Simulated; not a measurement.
## One crystal, many levels of theory: SnSSe/SnSSe (1T multilayer)

What gap does each level of theory give for SnSSe/SnSSe (1T multilayer), and in what time?

Method: density functionals, hybrids and G0W0, plane waves, PAW.

Report form: the programs' logs are mostly left out.

## (1) Starting point

The cell holds 6 atoms: 2 Sn, 2 S and 2 Se. Its edges and angles: a = 3.754 Å, b = 3.754 Å, c = 41.200 Å, α = 90.0°, β = 90.0°, γ = 120.0°. Regions: layer 1 (SnSSe), 3 atoms (1 Sn, 1 S and 1 Se); layer 2 (SnSSe), 3 atoms (1 Sn, 1 S and 1 Se). Vacuum lies along c.

The structure was relaxed with PBE-D3(BJ). In the band run's own cell and settings the largest force is 0.10 eV/Å. The runs that relaxed it are not among those shown. The Coulomb interaction is cut off across the vacuum.

The logs state that the PAW files were generated under PBE.

## (2) PBE on the 6×6×1 mesh

Levels along a band path and on the mesh show where this functional puts the band edges.

This step: DFT, PBE, plane waves, PAW; PAW set soft_1.

Contents of input.yaml:

```yaml
crystal:
  lattice:
    - [3.7538107982, 0.0, 0.0]
    - [-1.8769053991, 3.2508955122, 0.0]
    - [0.0, 0.0, 41.2]
  atoms:
    - { symbol: Sn, position: [0.0, 0.0, 0.4302469674] }
    - { symbol: S, position: [0.3333333333, 0.6666666667, 0.4656831609] }
    - { symbol: Se, position: [0.6666666667, 0.3333333333, 0.391043092] }
    - { symbol: Sn, position: [0.0, 0.0, 0.5735173922] }
    - { symbol: S, position: [0.3333333333, 0.6666666667, 0.608956908] }
    - { symbol: Se, position: [0.6666666667, 0.3333333333, 0.5343560143] }
  periodic: [true, true, false]
kpoints:
  mp_grid: { grid: [6, 6, 1] }
  band_path:
    path:
      - [0, 0, 0]
      - [0.5, 0, 0]
      - [0.3333333333333, 0.3333333333333, 0]
      - [0, 0, 0]
    npoints: 10
hamiltonian:
  xc: pbe
  pseudopotentials: { kind: paw, paw: { folder: soft_1 } }
scf:
  occupations: { method: fermi_dirac, width: 0.02 }
  n_extra_bands: 6
output:
  eigenvalues: true
  forces: true
  stress: true
  write_density: true
  write_potential: true
  elf: true
  volumetric_format: npy
```

Launch:

```
$ dft run input.yaml --threads 4 --pin off --max-ram 17510MiB --backend cpu --events-out ev --progress --plain --runs-dir out
```

Wall time 17 s (4 threads of Arm Neoverse V1, shared host); peak memory 1 GiB.

Numbers from this step:

```yaml
filled_bands: 36
gap: 0.8119 eV
valence_top_at: k = (0.050, 0.000, 0.000)
conduction_bottom_at: M
least_direct_gap: 1.180 eV
cell_height: 41.2 Å
thickness_between_outer_atoms: 8.978 Å
ionisation_potential_top_face: 6.382 eV
electron_affinity_top_face: 5.570 eV
```

Over mesh and path the gap is 0.812 eV, from k = (0.050, 0.000, 0.000) to k = (0.500, 0.000, 0.000). The least direct gap found is 1.180 eV, at k = (0.500, 0.000, 0.000).

## (3) PBE+SOC on the 6×6×1 mesh

This run has two-component orbitals with spin-orbit coupling.

This step: DFT, PBE with spin-orbit coupling, plane waves, PAW; PAW set soft_1.

Edit input.yaml of step 2 so:

```diff
@@ -17,13 +17,16 @@
     path:
-      - [0, 0, 0]
-      - [0.5, 0, 0]
-      - [0.3333333333333, 0.3333333333333, 0]
-      - [0, 0, 0]
-    npoints: 10
+      - [0.0, 0.0, 0.0]
+      - [0.5, 0.0, 0.0]
+      - [0.3333333333, 0.3333333333, 0.0]
+      - [0.05, 0.0, 0.0]
+    npoints: 1
 hamiltonian:
   xc: pbe
-  pseudopotentials: { kind: paw, paw: { folder: soft_1 } }
+  pseudopotentials: { kind: paw_fr, paw: { folder: soft_1 } }
 scf:
   occupations: { method: fermi_dirac, width: 0.02 }
-  n_extra_bands: 6
+  n_extra_bands: 12
+magnetization:
+  noncollinear: true
+  spin_orbit: true
 output:
@@ -32,5 +35 @@
   stress: true
-  write_density: true
-  write_potential: true
-  elf: true
-  volumetric_format: npy
```

Elapsed: 62 s, on 4 threads; peak memory 3.1 GiB; 4.1 min of CPU time.

This step gave:

```yaml
gap: 0.6787 eV
valence_top_at: Γ
conduction_bottom_at: M
least_direct_gap: 1.179 eV
cell_height: 41.2 Å
thickness_between_outer_atoms: 8.978 Å
ionisation_potential_top_face: 6.245 eV
electron_affinity_top_face: 5.566 eV
```

Over mesh and listed points the gap is 0.679 eV, from k = Γ to k = (0.500, 0.000, 0.000). The least direct gap found is 1.179 eV, at k = (0.500, 0.000, 0.000). PBE+SOC against PBE: 0.679 − 0.812 = −0.133 eV. Mesh, set of files and cutoff are the same, but the valence top lies at another k point, so this need not be the shift of one pair of states. The spin-orbit run sees mesh and listed points alone, so its gap is an upper bound: the coupling can move an edge off these points, the more so as this crystal has no centre of inversion, and the change over the zone, its sign included where it is small, is not known.

## (4) HSE06 on the 6×6×1 mesh

HSE06 mixes in a quarter of exact exchange at short range.

This step: DFT, HSE06, plane waves, PAW; PAW set soft_1.

Edit input.yaml of step 3 so:

```diff
@@ -23,13 +23,8 @@
 hamiltonian:
-  xc: pbe
-  pseudopotentials: { kind: paw_fr, paw: { folder: soft_1 } }
+  xc: hse06
+  pseudopotentials: { kind: paw, paw: { folder: soft_1 } }
 scf:
-  occupations: { method: fermi_dirac, width: 0.02 }
-  n_extra_bands: 12
-magnetization:
-  noncollinear: true
-  spin_orbit: true
+  occupations: { method: fixed }
+  n_extra_bands: 6
 output:
   eigenvalues: true
-  forces: true
-  stress: true
```

Wall time 4.8 min (4 threads); peak memory 9.1 GiB.

This step gave:

```yaml
gap: 1.470 eV
valence_top_at: k = (0.050, 0.000, 0.000)
conduction_bottom_at: M
least_direct_gap: 1.884 eV
ionisation_potential_top_face: 6.940 eV
electron_affinity_top_face: 5.470 eV
exact_exchange_fraction: 0.25
```

Over mesh and listed points the gap is 1.470 eV, from k = (0.050, 0.000, 0.000) to k = (0.500, 0.000, 0.000). The least direct gap found is 1.884 eV, at k = (0.500, 0.000, 0.000). HSE06 against PBE: 1.470 − 0.812 = +0.658 eV, with the same mesh, files and cutoff, and both edges at the same k points. The program's warnings for this run: metallic iterate.

## (5) G0W0@PBE, 6×6×1 mesh, 598 empty bands, screening to 65 eV, PAW set soft_1 files

G0W0 replaces the xc potential by a self-energy built once from the orbitals of the start. Levels are corrected in the window of bands that the input names, at points of the mesh.

This step: G0W0 on PBE, plane waves, PAW; PAW set soft_1.

Edit input.yaml of step 4 so:

```diff
@@ -15,11 +15,4 @@
   mp_grid: { grid: [6, 6, 1] }
-  band_path:
-    path:
-      - [0.0, 0.0, 0.0]
-      - [0.5, 0.0, 0.0]
-      - [0.3333333333, 0.3333333333, 0.0]
-      - [0.05, 0.0, 0.0]
-    npoints: 1
 hamiltonian:
-  xc: hse06
+  xc: pbe
   pseudopotentials: { kind: paw, paw: { folder: soft_1 } }
@@ -27,4 +20,8 @@
   occupations: { method: fixed }
-  n_extra_bands: 6
-output:
-  eigenvalues: true
+  convergence: { dr2_threshold: 1.0e-10 }
+gw:
+  n_empty_bands: 598
+  ecut_chi: 65.0
+  qp_bands: [v2, c2]
+  qp_kpoints: band_edges
+  screening: { model: contour_deformation }
```

Wall time 19 min (4 threads); peak memory 8.1 GiB; 73 min of CPU time.

This step gave:

* bands summed: 634
* plane waves in the screening matrix: 637
* G0W0 gap over the corrected points: 1.632 eV
* k of the valence top: 0, 0, 0
* k of the conduction bottom: 0, -0.5, 0
* starting gap on the mesh: 0.8123 eV
* Z at the valence top: 0.7273
* Z at the conduction bottom: 0.7498
* least direct G0W0 gap over the corrected points: 2.007 eV

Over 6 of 7 irreducible mesh points the G0W0 gap is 1.632 eV, from k = Γ to k = (0.000, -0.500, 0.000). The PBE gap of this run on the mesh is 0.812 eV. The two states that bound the G0W0 gap lie that far apart at the start, so the correction of the gap is 1.632 − 0.812 = +0.820 eV. The program's warnings for this run: metallic iterate.

## (6) Gap and time by level

Each gap is the least one over the points named; times are wall times on shared hosts, not benchmarks. A G0W0 time includes the run's own self-consistent start. Runs with listed points see these and the mesh alone, so an edge that moves elsewhere is missed. Rows marked * are further runs, not shown as steps, whose inputs differ from the G0W0 step on the same start in the columns given; solver thresholds can differ too. Symmetry makes (0.500, 0.000, 0.000) and (0.000, -0.500, 0.000) one point.

| level | mesh | files, cutoff | bands summed, screening | points | gap (eV) | valence top | conduction bottom | least direct gap (eV) | time |
| --- | --- | --- | --- | --- | --- | --- | --- | --- | --- |
| PBE | 6×6×1 | soft_1 PAW, 420 eV | - | mesh and path | 0.812 | (0.050, 0.000, 0.000) | (0.500, 0.000, 0.000) | 1.180 | 17 s |
| PBE+SOC | 6×6×1 | soft_1 PAW, 420 eV | - | mesh and listed points | 0.679 | Γ | (0.500, 0.000, 0.000) | 1.179 | 62 s |
| HSE06 | 6×6×1 | soft_1 PAW, 420 eV | - | mesh and listed points | 1.470 | (0.050, 0.000, 0.000) | (0.500, 0.000, 0.000) | 1.884 | 4.8 min |
| G0W0@PBE* | 6×6×1 | soft_1 PAW, 420 eV | 282, 36 eV | 6 of 7 irreducible mesh points | 1.612 | Γ | (0.000, -0.500, 0.000) | 2.011 | 3.2 min |
| G0W0@PBE | 6×6×1 | soft_1 PAW, 420 eV | 634, 65 eV | 6 of 7 irreducible mesh points | 1.632 | Γ | (0.000, -0.500, 0.000) | 2.007 | 19 min |

## (7) Results

| Quantity | Value |
| --- | --- |
| PBE, over mesh and path | 0.812 eV |
| PBE+SOC, over mesh and listed points | 0.679 eV |
| HSE06, over mesh and listed points | 1.470 eV |
| G0W0@PBE (634 bands, 6×6×1), over 6 of 7 irreducible mesh points | 1.632 eV |
| known limits | finite bands, screening cutoff and k mesh; no spin-orbit coupling in G0W0; screening cutoff under 40 eV in some runs |

The rows run from 0.679 eV (PBE+SOC) to 1.632 eV (G0W0@PBE (634 bands, 6×6×1)). They differ in bands and screening cutoff of G0W0 and the points over which the gap was sought as well as in level, so only pairs that share these are like for like. HSE06 against PBE: 1.470 − 0.812 = +0.658 eV, with the same mesh, files and cutoff, and both edges at the same k points. G0W0@PBE (634 bands, 6×6×1) moves the gap of its own start on the mesh by 1.632 − 0.812 = +0.820 eV, between the same two levels. Over mesh and path, PBE puts the valence top at k = (0.050, 0.000, 0.000), which is no corrected point. The start's gap on the mesh of the G0W0 run, 0.812 eV, is no wider than the 0.812 eV found there, so it is not shown that this mesh misses an edge. Levels at other points were not corrected, so a lower G0W0 gap elsewhere in the zone is not ruled out. What spin-orbit coupling does to the G0W0 levels was not computed, so no sum with the G0W0 gap is formed. For G0W0@PBE: from 282 bands and 36 eV to 634 bands and 65 eV the gap moves by 1.632 − 1.612 = +0.020 eV; bands and screening cutoff rise together, so their parts are not told apart. Two runs can't test a law of convergence, so the limit is not known. For G0W0@PBE (634 bands, 6×6×1): the program's warnings for this run: metallic iterate. For the further run with 282 bands on the 6×6×1 mesh, the program warns: metallic iterate. The G0W0 runs are scalar-relativistic. No pair of G0W0 runs that differ in the mesh alone is shown (6×6×1 is a supercell whose nearest images lie 23 Å apart), so the error from the mesh is not known here. G0W0 is shown with one set of atomic data (soft_1 PAW), so the error from the files is not known here. A screening cutoff under 40 eV is crude: G0W0@PBE with 282 bands at 36 eV.

[Paths, hosts, dates, memory and timing lines, banners, echoed tables and standing remarks are left out of the program output.]

[Logs are printed without paths, hosts, clocks, repeated set-up lines and the standing remarks that a program may print on its own settings, such as how far it seeks lower states.]

[Runs of the session that timed out or met a known fault of the program may be left out.]

[Cells called generated may have been cut or substituted from an entry of the Crystallography Open Database or the Materials Project.]

[Hosts, paths, dates, database ids (printed as entryN), source tags and the programs' standing remarks are cut or masked in the printed files.]
